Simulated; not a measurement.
**How much does In in Au(111), 2x2 scatter?**

The cell holds 44 atoms: 43 Au and 1 In. Its edges and angles: a = 5.768 Å, b = 5.768 Å, c = 25.954 Å, α = 86.8°, β = 93.2°, γ = 120.0°. It derives from Au. Regions: lead, 24 atoms (24 Au); scattering region, 20 atoms (19 Au and 1 In). The structure is stacked along c, and the current runs across the ab planes.

```yaml
method: plane-wave DFT, PBE, PAW files; relaxation with the lead's layers held; PAW set soft_1 (and 2 further levels or steps)
program: unnamed code
settings_of_one_run: cutoff 420 eV, 5×5×1 k-mesh, Fermi-Dirac occupations, smearing width 0.1 eV, face Au(111), defect In, site substitutional, lateral cell 2x2, PAW set soft 1
cost: 3 runs, 32 min in all on 4 threads of Arm Neoverse N1, shared host (the runs of this entry)
notes: Spin-orbit coupling is left out, which matters for Au.
share_of_channels_that_pass_rigid: 0.926
area_resistance_rigid: 0.0935 fΩ m²
resistivity_per_at_from_the_area_resistance_times_3_over_4_rigid: 1.19 µΩ cm
share_of_channels_that_pass_relaxed: 0.910
area_resistance_relaxed: 0.115 fΩ m²
resistivity_per_at_from_the_area_resistance_times_3_over_4_relaxed: 1.46 µΩ cm
```

The plane of defects adds 0.11 fΩ m². Scaled to one atomic per cent that is 1.9 µΩ cm as it stands and 1.5 with the factor 3/4 for isotropic scattering on a spherical Fermi surface. These are rough estimates of the dilute value, not bounds. One In in each 2x2 cell reflects 9.0 % of the lead's channels.

[Logs are printed without paths, hosts, clocks, repeated set-up lines and the standing remarks that a program may print on its own settings, such as how far it seeks lower states.]

[Hosts, paths, dates, database ids (printed as entryN), source tags and the programs' standing remarks are cut or masked in the printed files.]
